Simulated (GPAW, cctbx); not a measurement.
# By hand: from a DFT structure factor to an extinction distance in Ga2Pt

Ga2Pt, Fm-3m (no. 225), a = 6.0124 Å, b = 6.0124 Å, c = 6.0124 Å, α = 90.00°, β = 90.00°, γ = 90.00°.

```csv
atom,mult.,x,y,z
Pt1,4,0,0,0
Ga1,8,1/4,3/4,3/4
```

The structure was built from the fluorite structure type, with a starting volume within about 10 % of a database entry's, and then relaxed; it need not be the stable form.

A DFT run (GPAW, PBE, 450 eV, 7×7×7 k-points, Fermi–Dirac width 0.1 eV) gives the static X-ray structure factor of 022 as 441.424 e for the conventional cell; superposed free atoms give 442.721 e. **Problem.** Find the Fourier component V of the crystal potential and the two-beam extinction distance at 120 kV in both cases.

### 1. Geometry

The cell volume is Ω = 217.35 Å³ and d(022) = 2.1257 Å, so g = 1/d = 0.4704 Å⁻¹.

### 2. The nuclei

Electrons feel nuclei as well as electrons, so the nuclear charges are summed with the same phases.

Phase sums Σ exp(2πi h·x), turned so that the total is real and positive: Pt +4.000, Ga +8.000. Then F_Z = 78 × (+4.000) + 31 × (+8.000) = 560.00 e. The electron term has the same sign for this reflection.

### 3. Mott–Bethe

Poisson's equation, term by term, gives V = (e/4πε₀)(F_Z − F)/(πΩg²), with e/4πε₀ = 14.3996 V Å.

The prefactor is 14.3996 × 2.1257²/(π × 217.35) = 0.09529 V per electron. Free atoms: (560.00 − 442.721) × 0.09529 = 11.176 V. Crystal: (560.00 − 441.424) × 0.09529 = 11.299 V. F changes by -0.29 % and V by +1.1 %: the same 1.30 e is measured against F_Z − F = 117.3 e in place of F = 442.7 e.

### 4. Extinction distance

In the two-beam case ξ = 1/(λU) with U = 2γm₀eV/h², that is ξ = 150.41 V Å²/(γλV).

At 120 kV, λ = 0.03349 Å and γ = 1.2348. Free atoms: ξ = 325 Å. Crystal: ξ = 322 Å. The thickness fringes go as sin²(πt/ξ), so the two patterns slip by a quarter of a period when t|1/ξ₁ − 1/ξ₀| = 1/4, at t ≈ 736 nm. Thermal motion, absorption and many-beam coupling, left out here, change a real pattern.

### 5. Answer

V(022) is 11.30 V against 11.18 V, and ξ is 322 against 325 Å. Limits: static atoms, two beams.

Run times and hardware (Ga2Pt), all on 1 thread of Intel Xeon at 2.80GHz (Skylake/Cascade Lake), shared host:

| program | run | level | atoms | k-mesh | cutoff | wall time |
| --- | --- | --- | --- | --- | --- | --- |
| GPAW | relaxation | PBE | 3 | 6×6×6 | 570 eV | 93 s |
| GPAW | SCF and density | PBE | 3 | 7×7×7 | 450 eV | 25 s |
| cctbx | structure factors | – | – | – | – | 0.83 s |

Each time is that of one step. Some steps read the files of earlier runs, which need not all be listed here.

[Outputs are excerpts: Python notices, other lines and further rows are left out; steps that failed or that the build refused (PBEsol, TPSS) are not shown.]

[Logs are printed without paths, hosts, clocks, repeated set-up lines and the standing remarks that a program may print on its own settings, such as how far it seeks lower states.]
